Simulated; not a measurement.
# Simulated STM of Au(110) with every third atom of each close-packed row removed, part 2 of 3

Wanted: filled- and empty-state images of Au(110) with every third atom of each close-packed row removed.

Plane-wave DFT, PBE, built-in PAW (the session's first sound run).

So far, work function, upper face (eV): step 2 (relaxing the slab) 5.00.

**3. Images and spectra**

This step: plane-wave DFT, PBE, built-in PAW; Tersoff-Hamann images.

In the Tersoff-Hamann model the current follows the density of the states between the Fermi level and the bias, at the tip's place. That density is a faint tail, so the mesh is dense, empty bands are added and converged tightly, and narrow windows give the spectrum.

Input file input.yaml:

```yaml
crystal:
  lattice:
    - [4.08, 0.0, 0.0]
    - [0.0, 8.6549870017, 0.0]
    - [0.0, 0.0, 22.7699913345]
  atoms:
    - { symbol: Au, position: [0.0, 1.7e-09, 0.3732983415] }
    - { symbol: Au, position: [0.0, 0.3333333317, 0.3732983415] }
    - { symbol: Au, position: [0.0, 0.6666666667, 0.3732983415] }
    - { symbol: Au, position: [0.5, 0.1666666667, 0.4366491707] }
    - { symbol: Au, position: [0.5, 0.5000000017, 0.4366491707] }
    - { symbol: Au, position: [0.5, 0.8333333317, 0.4366491707] }
    - { symbol: Au, position: [0.0, -0.0017386751, 0.5028071339] }
    - { symbol: Au, position: [0.0, 0.3350720084, 0.5028071339] }
    - { symbol: Au, position: [0.0, 0.6666666667, 0.5103825296] }
    - { symbol: Au, position: [0.5, 0.1666666667, 0.5718763463] }
    - { symbol: Au, position: [0.5, 0.5053642395, 0.5746337479] }
    - { symbol: Au, position: [0.5, 0.8279690938, 0.5746337479] }
    - { symbol: Au, position: [0.0, -0.0011053409, 0.6279942131] }
    - { symbol: Au, position: [0.0, 0.3344386743, 0.6279942131] }
kpoints:
  mp_grid: { grid: [14, 8, 1] }
hamiltonian:
  xc: pbe
scf:
  occupations: { method: fermi_dirac, width: 0.05 }
  convergence: { dr2_threshold: 1.0e-09 }
  n_extra_bands: 28
efield:
  axis: 3
  dipole_correction: true
  ramp_position: 0.97
  ramp_width: 0.06
output:
  band_densities:
    - { e_range: [-0.3, 0] }
    - { e_range: [-1.0, 0] }
    - { e_range: [-2.0, 0] }
    - { e_range: [0, 0.3] }
    - { e_range: [0, 1.0] }
    - { e_range: [0, 2.0] }
    - { e_range: [-2.0, -1.8] }
    - { e_range: [-1.8, -1.6] }
    - { e_range: [-1.6, -1.4] }
    - { e_range: [-1.4, -1.2] }
    - { e_range: [-1.2, -1.0] }
    - { e_range: [-1.0, -0.8] }
    - { e_range: [-0.8, -0.6] }
    - { e_range: [-0.6, -0.4] }
    - { e_range: [-0.4, -0.2] }
    - { e_range: [-0.2, 0.0] }
    - { e_range: [0.0, 0.2] }
    - { e_range: [0.2, 0.4] }
    - { e_range: [0.4, 0.6] }
    - { e_range: [0.6, 0.8] }
    - { e_range: [0.8, 1.0] }
    - { e_range: [1.0, 1.2] }
    - { e_range: [1.2, 1.4] }
    - { e_range: [1.4, 1.6] }
    - { e_range: [1.6, 1.8] }
    - { e_range: [1.8, 2.0] }
  band_residual_tolerance: 0.0001
  dos: { projected: true, e_range: [-5, 4] }
  write_potential: true
  write_density: true
  volumetric_format: npy
```

On the command line:

```bash
> dft run input.yaml --threads 4 --pin off --max-ram 6144MiB --backend cpu --events-out ev --progress --plain --runs-dir out
```

Numbers of over 12 decimals in the logs are rounded to 6 here.

Output:

```text
[...]
Crystal: 14 atoms, lattice volume = 804.062 Å³
Basis set: ecut = 420 eV, 15665 PW (Γ)
Bands: 161, of which v1, the nominal top of the filled ones, is band 133 counted from 1 (132 counted from 0)
Symmetry: 4 space group operations
[...]
k-points: 40 of 112
[...]
SCF iter   1: F=—  HF=-184086.386310 eV  |F-HF|=—  |Δ(HF+E_count)|=         —  Δρ=1.84e-3  dr2=1.92e-1  ethr=1.77e-3  p=0.008 e·Å  D=1.91e-3 V/Å  ΔV_dip=-0.04 eV  dr2_dipole=7.59e-3  V_vac-E_F(+/−)=4.68/4.72 eV  ⟨swp⟩=7.0  Hψ=26127  notcnv=0  defer=398
[...]
SCF iter  10: F=-184086.406867 eV  HF=-184086.406867 eV  |F-HF|=6.40e-10  |Δ(HF+E_count)|=   4.92e-9  Δρ=1.34e-7  dr2=1.36e-10  ethr=1.00e-12  p=0.012 e·Å  D=2.65e-3 V/Å  ΔV_dip=-0.06 eV  dr2_dipole=1.05e-13  V_vac-E_F(+/−)=4.98/5.04 eV  ⟨swp⟩=22.9  Hψ=30780  notcnv=0
SCF 1 converged in 10 iterations: F = -184086.406867 eV  dr2 = 1.36e-10
[...]
WARN: The input density's exchange-correlation potential varies sharply where the density is thin. Do not read a vacuum level from v_tot or v_xc, or from such a field of the output density. On a cell that repeats whose density bears no net charge and no dipole along the vacuum's axis use v_es (v_loc + v_h of the components); under efield.dipole_correction with no amplitude use v_es + v_field, which holds any external [...]
SCF converged after 10 iterations
Free energy (F): -184086.406867 eV
[...]
Internal energy: -184086.374239 eV  (E = F + TS)
E sigma→0 (E₀):  -184086.390553 eV
Entropy (-TS):   -0.032628 eV (-2.331 meV/atom)
Fermi energy:    2.511494 eV
Dipole field:    D = 0.002653 V/Å  (p = 0.011790 e·Å, saw-weighted, corrected)
Work function:   Φ+ = 4.9789 eV   Φ− = 5.0393 eV
[...]
--- Band table (eV; the first three rows and the last of 40) ---
  k-point 0: bands = [... 129 lower, 0.9417, 1.0490, 1.2035, 1.3949, 2.7117, 2.7666, 3.5409, 5.3178, ... 24 higher]
  k-point 1: bands = [... 129 lower, 1.0663, 1.0778, 1.1791, 1.4483, 2.3933, 3.1114, 3.6427, 4.9722, ... 24 higher]
  k-point 2: bands = [... 129 lower, 1.1435, 1.3225, 1.5157, 1.7655, 2.1835, 3.3968, 3.9476, 4.3771, ... 24 higher]
  k-point 39: bands = [... 129 lower, 1.0373, 1.8293, 2.0746, 2.1966, 2.5841, 3.3898, 3.4565, 3.6759, ... 24 higher]
--- Band densities, each state counted as filled ---
  window                                       electrons  max residual (eV)  cut levels
  e_range: [-0.3, 0]                            1.500000             3.6e-6           0
  e_range: [-1, 0]                              4.589286             3.6e-6           0
  e_range: [-2, 0]                             23.696429             3.6e-6           0
  e_range: [0, 0.3]                             0.928571             1.9e-5           0
  e_range: [0, 1]                               4.446429             5.0e-5           0
  e_range: [0, 2]                               9.517857             5.0e-5           0
  e_range: [-2, -1.8]                           7.732143             1.0e-6           0
  e_range: [-1.8, -1.6]                         6.678571             1.0e-6           0
  e_range: [-1.6, -1.4]                         2.500000             1.0e-6           0
  e_range: [-1.4, -1.2]                         0.982143             7.9e-7           0
  e_range: [-1.2, -1]                           1.214286             9.6e-7           0
  e_range: [-1, -0.8]                           0.892857             9.3e-7           0
  e_range: [-0.8, -0.6]                         0.946429             9.0e-7           0
  e_range: [-0.6, -0.4]                         0.767857             8.4e-7           0
  e_range: [-0.4, -0.2]                         1.053571             9.1e-7           0
  e_range: [-0.2, 0]                            0.928571             3.6e-6           0
  e_range: [0, 0.2]                             0.500000             1.8e-5           0
  e_range: [0.2, 0.4]                           1.089286             1.9e-5           0
  e_range: [0.4, 0.6]                           0.946429             5.0e-5           0
  e_range: [0.6, 0.8]                           0.821429             2.6e-5           0
  e_range: [0.8, 1]                             1.089286             4.9e-5           0
  e_range: [1, 1.2]                             0.946429             4.9e-5           0
  e_range: [1.2, 1.4]                           1.160714             3.1e-5           0
  e_range: [1.4, 1.6]                           1.214286             2.0e-5           0
  e_range: [1.6, 1.8]                           0.821429             3.2e-5           0
  e_range: [1.8, 2]                             0.928571             2.5e-5           0
```

The job ended after 3 min (4 threads of Arm Neoverse V2, shared host; peak memory 4.5 GiB).

The column dr2 measures how far the density is from self-consistency, as an energy; F and HF (Harris–Foulkes) agree once it is small.

Numbers from this step:

* energy at zero smearing: -184086.3906 eV
* work function, upper face: 4.979 eV
* work function, lower face: 5.039 eV
* dipole along the normal: 0.01179 e·Å
* decay constant at -0.3 V: 1.264 Å⁻¹
* decay constant at -1 V: 1.265 Å⁻¹
* decay constant at -2 V: 1.294 Å⁻¹
* decay constant at +0.3 V: 1.232 Å⁻¹
* decay constant at +1 V: 1.123 Å⁻¹
* decay constant at +2 V: 1.040 Å⁻¹
* step between the vacuum levels: -0.06042 eV

Tip height over the top atom over a1 and a2. Constant current at the density 6.009e-04 e/Å^3, sample bias +2 V.

Ten even steps from '_' (2.07 Å) to '@' (3.34 Å), each cell a mean:
```
@@@@@@@@@@@@%%%%%%%%######**********######%%%%%%%%@@@@@@@@@@
@@@@%%%%%%%%%%%%######******************######%%%%%%%%%%%%@@
%%%%%%##########******++++++++++++++++++******##########%%%%
************++++++========----------========++++++**********
==============--------::::::::::::::::::--------============
::::::::::::..............__________..............::::::::::
____________________________________________________________
____________________________________________________________
::::::::::::::................__................::::::::::::
==============--------::::::::::::::::::--------============
************++++++++======----------======++++++++**********
%%%%%%%%########******++++++++++++++++++******########%%%%%%
@@@@@@%%%%%%%%%%######******************######%%%%%%%%%%@@@@
@@@@@@@@@@@@%%%%%%%%######**********######%%%%%%%%@@@@@@@@@@
@@@@@@@@@@@@@@%%%%%%########******########%%%%%%@@@@@@@@@@@@
@@@@@@@@@@@@@@%%%%%%########******########%%%%%%@@@@@@@@@@@@
@@@@@@@@@@@@@@%%%%%%######**********######%%%%%%@@@@@@@@@@@@
@@@@@@@@@@@@%%%%%%######**************######%%%%%%@@@@@@@@@@
@@@@@@@@@@@@%%%%%%######**************######%%%%%%@@@@@@@@@@
@@@@@@@@@@@@@@%%%%%%######**********######%%%%%%@@@@@@@@@@@@
@@@@@@@@@@@@@@%%%%%%########******########%%%%%%@@@@@@@@@@@@
@@@@@@@@@@@@@@%%%%%%########******########%%%%%%@@@@@@@@@@@@
```
Columns: a1 from 0 to 0.967; rows upwards: a2 from 0 to 0.967.

Tip height over the top atom over a1 and a2. Constant current at the density 8.376e-07 e/Å^3, sample bias -0.3 V.

Ten even steps from '0' (4.02 Å) to '9' (4.70 Å), each cell a mean:
```
999999888887777777778888899999
888888877777766666777777888888
777777766666655555666666777777
555555555444444444444455555555
443333333332222222223333333334
111111111111111111111111111111
000000000000000000000000000000
000000000000000000000000000000
222221111111111111111111112222
444433333333222222233333333444
555555555444444444444455555555
777777776666665556666667777777
888888887777776667777778888888
999999888887777777778888899999
999999998888877777888889999999
999999998888877777888889999999
999999998888777777788889999999
999999988888777777788888999999
999999988888777777788888999999
999999998888877777888889999999
999999998888877777888889999999
999999998888877777888889999999
```
Columns: a1 from 0 to 0.967; rows upwards: a2 from 0 to 0.967.

Tip height over the top atom over a1 and a2. Constant current at the density 1.105e-04 e/Å^3, sample bias -1 V.

Ten even steps from '0' (2.26 Å) to '9' (3.28 Å), each cell a mean:
```
999999888877777777777888899999
999888887777666666677778888899
887777776666555555566667777778
666665555444444444444455556666
444444333332222222223333344444
222211111111111011111111111222
000000000000000000000000000000
000000000000000000000000000000
222222111111111111111111122222
444444333333222222233333344444
666665555544444444444555556666
888877776666555555566667777888
999888887777666666677778888899
999999988877777777777888999999
999999988887777777778888999999
999999988877777777777888999999
999999888777766666777788899999
999988888777666666677788888999
999998888777666666677788889999
999999888877766666777888899999
999999988887777777778888999999
999999988887777777778888999999
```
Columns: a1 from 0 to 0.967; rows upwards: a2 from 0 to 0.967.

Tip height over the top atom over a1 and a2. Constant current at the density 4.040e-06 e/Å^3, sample bias -2 V.

Ten even steps from '0' (3.97 Å) to '9' (4.70 Å), each cell a mean:
```
999998888887777777778888889999
888888877777766666777777888888
777777766666555555566666777777
555555555444444444444455555555
444443333333222222233333334444
222222211111111111111111222222
111110000000000000000000001111
111110000000000000000000001111
222222221111111111111112222222
444444333333222222233333344444
666555555544444444444555555566
777777766666665556666666777777
888888877777766666777777888888
999999888887777777778888899999
999999998888888888888889999999
999999999888888888888899999999
999999999888888888888899999999
999999999888888888888899999999
999999999888888888888899999999
999999999888888888888899999999
999999999888888888888899999999
999999998888888788888889999999
```
Columns: a1 from 0 to 0.967; rows upwards: a2 from 0 to 0.967.

Density over a1 and a2. Constant height 4.5 Å over the top atom, sample bias -1 V.

Values in units of 1e-6 e/Å³, 12 rows by 16 columns, each cell a mean:
```
3.6 3.5 3.4 3.3 3.1 2.9 2.7 2.6 2.6 2.7 2.8 3.0 3.2 3.3 3.5 3.6
2.6 2.5 2.4 2.3 2.2 2.1 2.0 2.0 1.9 2.0 2.0 2.2 2.3 2.4 2.5 2.5
1.5 1.5 1.4 1.4 1.3 1.3 1.2 1.2 1.2 1.2 1.2 1.3 1.3 1.4 1.4 1.5
1.0 0.9 0.9 0.9 0.9 0.9 0.8 0.8 0.8 0.8 0.9 0.9 0.9 0.9 0.9 1.0
1.1 1.1 1.1 1.0 1.0 1.0 0.9 0.9 0.9 0.9 1.0 1.0 1.0 1.1 1.1 1.1
1.8 1.8 1.8 1.7 1.6 1.6 1.5 1.5 1.5 1.5 1.5 1.6 1.7 1.7 1.8 1.8
3.0 3.0 2.9 2.7 2.6 2.5 2.3 2.3 2.2 2.3 2.4 2.5 2.7 2.8 2.9 3.0
3.9 3.8 3.7 3.5 3.3 3.1 2.9 2.8 2.8 2.9 3.0 3.2 3.4 3.6 3.8 3.9
4.2 4.2 4.0 3.8 3.5 3.3 3.1 3.0 3.0 3.1 3.2 3.4 3.7 3.9 4.1 4.2
4.2 4.1 3.9 3.7 3.5 3.3 3.1 3.0 2.9 3.0 3.1 3.4 3.6 3.8 4.0 4.1
4.2 4.1 4.0 3.8 3.5 3.3 3.1 3.0 3.0 3.0 3.2 3.4 3.6 3.9 4.1 4.2
4.2 4.1 4.0 3.7 3.5 3.3 3.1 3.0 3.0 3.0 3.2 3.4 3.6 3.9 4.0 4.2
```
Columns: a1 from 0 to 0.967; rows upwards: a2 from 0 to 0.967.

Local density of states 4 A over the top atom against energy, zero at the Fermi level; values in e/(Å³ eV):

| energy (eV) | mean over the cell | over Au (atom 13) |
| --- | --- | --- |
| -1.90 | 3.7e-6 | 8.9e-6 |
| -1.70 | 3.4e-6 | 8.1e-6 |
| -1.50 | 2.2e-6 | 4.1e-6 |
| -1.30 | 3.0e-6 | 5.2e-6 |
| -1.10 | 1.6e-5 | 2.8e-5 |
| -0.90 | 1.0e-5 | 1.8e-5 |
| -0.70 | 1.1e-5 | 2.0e-5 |
| -0.50 | 5.9e-6 | 1.0e-5 |
| -0.30 | 8.5e-6 | 1.5e-5 |
| -0.10 | 9.8e-6 | 1.7e-5 |
| 0.10 | 4.4e-6 | 7.2e-6 |
| 0.30 | 1.3e-5 | 2.3e-5 |
| 0.50 | 7.7e-6 | 1.3e-5 |
| 0.70 | 1.8e-5 | 3.4e-5 |
| 0.90 | 4.1e-5 | 7.2e-5 |
| 1.10 | 4.9e-5 | 7.9e-5 |
| 1.30 | 9.6e-5 | 1.6e-4 |
| 1.50 | 6.1e-5 | 1.1e-4 |
| 1.70 | 4.1e-5 | 7.2e-5 |
| 1.90 | 5.5e-5 | 9.7e-5 |

States from 0 to 2 eV. Table of planar mean of the window's density by height over the top atom:

| height over the top atom (Å) | planar mean of the window's density (e/Å³) |
| --- | --- |
| 1.50 | 0.0101 |
| 1.75 | 0.00660 |
| 2.00 | 0.00420 |
| 2.25 | 0.00262 |
| 2.50 | 0.00162 |
| 2.75 | 9.9e-4 |
| 3.00 | 6.0e-4 |
| 3.25 | 3.6e-4 |
| 3.50 | 2.2e-4 |
| 3.75 | 1.3e-4 |
| 4.00 | 7.7e-5 |
| 4.25 | 4.6e-5 |
| 4.50 | 2.7e-5 |
| 4.75 | 1.6e-5 |
| 5.00 | 9.4e-6 |
| 5.25 | 5.6e-6 |
| 5.50 | 3.3e-6 |
| 5.75 | 1.9e-6 |
| 6.00 | 1.1e-6 |
| 6.25 | 6.7e-7 |
| 6.50 | 4.0e-7 |
| 6.75 | 2.3e-7 |

Projected DOS per atom over height of the atomic layer and energy from the Fermi level. Layers: Au3 Au3 Au3 Au3 Au2 from below.

Ten even steps from '_' (0.09 states/eV) to '@' (3.78 states/eV), each cell a mean:
```
__________
__________
__________
__________
__________
__________
__________
__________
__________
__________
__________
__________
________..
--::------
@@**++++@@
@@++==##%%
##++++**##
%%==**==**
**++++++**
**++++++**
++**++**++
==##==**==
```
Columns: height of the atomic layer (Å) from 8.5 to 14.3 (not evenly spaced); rows upwards: energy from the Fermi level (eV) from -4.97 to 3.92.

Band density in the cb plane at fractional x = 0.000, with atoms of Au within 0.2 Å of it.

Values in units of 1e-2 Å⁻³, 12 rows by 16 columns, each cell a mean:
```
0.0 0.0 0.0 0.2 0.7 1.7 0.3 0.6 1.9 0.5 0.6 1.2 0.6 0.1 0.0 0.0
0.0 0.0 0.0 0.1 0.4 0.5 0.2 0.2 0.4 0.2 0.3 0.5 0.2 0.0 0.0 0.0
0.0 0.0 0.0 0.1 0.5 0.6 0.2 0.3 0.5 0.3 0.2 0.2 0.1 0.0 0.0 0.0
0.0 0.0 0.0 0.2 0.7 1.9 0.3 0.5 2.4 0.6 0.1 0.1 0.0 0.0 0.0 0.0
0.0 0.0 0.0 0.2 0.7 1.4 0.3 0.4 1.9 0.5 0.1 0.1 0.0 0.0 0.0 0.0
0.0 0.0 0.0 0.1 0.5 0.5 0.2 0.2 0.4 0.2 0.2 0.2 0.1 0.0 0.0 0.0
0.0 0.0 0.0 0.1 0.5 0.6 0.2 0.3 0.5 0.2 0.3 0.6 0.3 0.0 0.0 0.0
0.0 0.0 0.0 0.2 0.9 2.3 0.4 0.8 2.5 0.6 0.8 1.7 0.7 0.1 0.0 0.0
0.0 0.0 0.0 0.2 0.8 1.6 0.3 0.9 1.6 0.4 0.6 1.2 0.5 0.1 0.0 0.0
0.0 0.0 0.0 0.1 0.4 0.5 0.2 0.2 0.3 0.1 0.1 0.4 0.3 0.0 0.0 0.0
0.0 0.0 0.0 0.1 0.5 0.6 0.2 0.3 0.4 0.2 0.2 0.4 0.3 0.0 0.0 0.0
0.0 0.0 0.0 0.2 0.9 2.2 0.4 1.0 2.2 0.5 0.8 1.7 0.6 0.1 0.0 0.0
```
Columns run along c (16.0 Å, from fractional 0.14 to 0.85 of the cell), rows up along b (8.7 Å). Atoms in or near the plane, at fractional coordinates: Au at (0.37, 0.00), Au at (0.37, 0.33), Au at (0.37, 0.67), Au at (0.50, 0.00), Au at (0.50, 0.34), Au at (0.51, 0.67), Au at (0.63, 0.00), Au at (0.63, 0.33).

Band density in the cb plane at fractional x = 0.000, with atoms of Au within 0.2 Å of it.

Ten steps, logarithmic in the rise over the least value, from '0' (0.00 Å⁻³) to '9' (0.13 Å⁻³), each cell a mean:
```
00000000134677997534789997436798876421000000
00000000124566875433568875334676765321000000
00000000123455554323445544334566654310000000
00000000123455544323344443333455443210000000
00000000123455554323345554333333322100000000
00000000123556775423457775433222211000000000
00000000124566886433468986432221110000000000
00000000124666996533568986532221110000000000
00000000124566885433468886433222110000000000
00000000123556765323456765433332211000000000
00000000123455554323344544333343332100000000
00000000123455544323344443333455543210000000
00000000123455654323446654334566654311000000
00000000124566885434568876335676775421000000
00000000134677998534789997436898876421000000
00000000135687998635799987437898776421000000
00000000134666886434678865335777665321000000
00000000123555665333456654323455554321000000
00000000123455554323444443222334443211000000
00000000123455554323444443222334443211000000
00000000124556765433566654324566554321000000
00000000134676886534688876336787665421000000
00000000135688998635899997437899776421000000
```
Columns run along c (16.0 Å, from fractional 0.14 to 0.85 of the cell), rows up along b (8.7 Å). Atoms in or near the plane, at fractional coordinates: Au at (0.37, 0.00), Au at (0.37, 0.33), Au at (0.37, 0.67), Au at (0.50, 0.00), Au at (0.50, 0.34), Au at (0.51, 0.67), Au at (0.63, 0.00), Au at (0.63, 0.33).

Band density in the cb plane at fractional x = 0.000, with atoms of Au within 0.2 Å of it.

Values in Å⁻³, 12 rows by 16 columns, each cell a mean:
```
0.00 0.00 0.00 0.01 0.14 0.47 0.07 0.18 0.45 0.08 0.24 0.45 0.09 0.00 0.00 0.00
0.00 0.00 0.00 0.01 0.03 0.07 0.01 0.02 0.06 0.01 0.04 0.08 0.02 0.00 0.00 0.00
0.00 0.00 0.00 0.01 0.05 0.14 0.02 0.02 0.11 0.03 0.01 0.01 0.00 0.00 0.00 0.00
0.00 0.00 0.00 0.01 0.15 0.55 0.08 0.07 0.44 0.10 0.01 0.00 0.00 0.00 0.00 0.00
0.00 0.00 0.00 0.01 0.13 0.47 0.06 0.06 0.37 0.08 0.01 0.00 0.00 0.00 0.00 0.00
0.00 0.00 0.00 0.01 0.03 0.07 0.01 0.02 0.05 0.02 0.01 0.02 0.01 0.00 0.00 0.00
0.00 0.00 0.00 0.01 0.04 0.14 0.02 0.03 0.13 0.02 0.07 0.16 0.03 0.00 0.00 0.00
0.00 0.00 0.00 0.01 0.20 0.56 0.10 0.27 0.59 0.11 0.33 0.57 0.11 0.00 0.00 0.00
0.00 0.00 0.00 0.01 0.16 0.47 0.07 0.16 0.44 0.08 0.23 0.47 0.07 0.00 0.00 0.00
0.00 0.00 0.00 0.01 0.03 0.06 0.01 0.02 0.05 0.01 0.02 0.05 0.02 0.00 0.00 0.00
0.00 0.00 0.00 0.01 0.05 0.14 0.02 0.03 0.11 0.02 0.04 0.13 0.03 0.00 0.00 0.00
0.00 0.00 0.00 0.01 0.21 0.56 0.10 0.25 0.58 0.11 0.32 0.58 0.10 0.00 0.00 0.00
```
Columns run along c (16.0 Å, from fractional 0.14 to 0.85 of the cell), rows up along b (8.7 Å). Atoms in or near the plane, at fractional coordinates: Au at (0.37, 0.00), Au at (0.37, 0.33), Au at (0.37, 0.67), Au at (0.50, 0.00), Au at (0.50, 0.34), Au at (0.51, 0.67), Au at (0.63, 0.00), Au at (0.63, 0.33).

By hand: a state at energy E under a flat barrier decays with κ = 0.512 √(barrier in eV) Å⁻¹. For the window at +0.3 V the mean barrier is 4.98 − (+0.15) = 4.83 eV, so κ = 1.13 Å⁻¹ for states at the zone centre; the fit gives 1.23 Å⁻¹. It is larger, as for states with momentum along the surface, which decay faster.

Over the biases and setpoints the corrugation runs from 0.70 to 1.4 Å.

(Part 2 of 3 ends here.)

[Logs are printed without paths, hosts, clocks, repeated set-up lines and the standing remarks that a program may print on its own settings, such as how far it seeks lower states.]

[Hosts, paths, dates, database ids (printed as entryN), source tags and the programs' standing remarks are cut or masked in the printed files.]
